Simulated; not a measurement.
Records of electronic-structure calculations.

## H-type MoS2 bilayer (3R stacking) in a perpendicular field

The cell holds 6 atoms: 4 S and 2 Mo. Its edges and angles: a = 3.116 Å, b = 3.116 Å, c = 26.936 Å, α = 90.0°, β = 90.0°, γ = 120.0°. Regions: layer 1: 2H-MoS2, 3 atoms (2 S and 1 Mo); layer 2: 2H-MoS2, 3 atoms (2 S and 1 Mo). Vacuum lies along c.

| Item | Value |
| --- | --- |
| method | plane-wave DFT, PBEsol-D3(BJ), built-in PAW (set soft_1); PAW set soft_1 (and 11 further levels or steps) |
| program | unnamed code |
| settings of one run | cutoff 420 eV, 18×18×1 k-mesh, smearing width 0.02585 eV, 2 layers, stack H-type MoS2 bilayer (3R stacking), PAW set soft 1 |
| cost | 18 runs, 4 min in all on 4 threads of Intel Xeon Platinum 8375C at 2.90GHz (Ice Lake), shared host (the runs of this entry) |
| notes | The program’s warnings: xc potential rough in thin density. Across the functionals the thickness runs from 10.12 to 10.33 Å; those runs use a coarser k-mesh, so they are to be compared with each other. Semilocal functionals give gaps that are too small, and excitons are not included. Spin-orbit coupling is left out, which matters for the bands of elements this heavy. |
| gap without field | 0.984 eV |
| ionisation energy, upper face | 5.16 eV |
| electron affinity, upper face | 4.18 eV |
| step between the vacuum levels | -0.117 eV |
| equivalent conductor thickness, atoms held | 10.3 Å |
| equivalent conductor thickness, atoms relaxed | 10.3 Å |
| equivalent conductor thickness, LDA | 10.3 Å |
| equivalent conductor thickness, PBE | 10.3 Å |
| equivalent conductor thickness, r2SCAN | 10.2 Å |
| equivalent conductor thickness, HSE06 | 10.1 Å |

The induced dipole equals that of a perfect conductor 10.30 Å thick, while the outer atoms lie 8.94 Å apart; an out-of-plane ε follows only once a thickness t is chosen, by 1 − 1/ε = 10.30 Å / t. The two faces differ: the vacuum level above lies 0.12 eV lower than the one below.

[Hosts, paths, dates, database ids (printed as entryN), source tags and the programs' standing remarks are cut or masked in the printed files.]

[Maps of the electrostatic potential energy from the program leave out the sawtooth potential of an applied field or a dipole correction, so their vacuum need not be flat; planar profiles and work functions include it.]
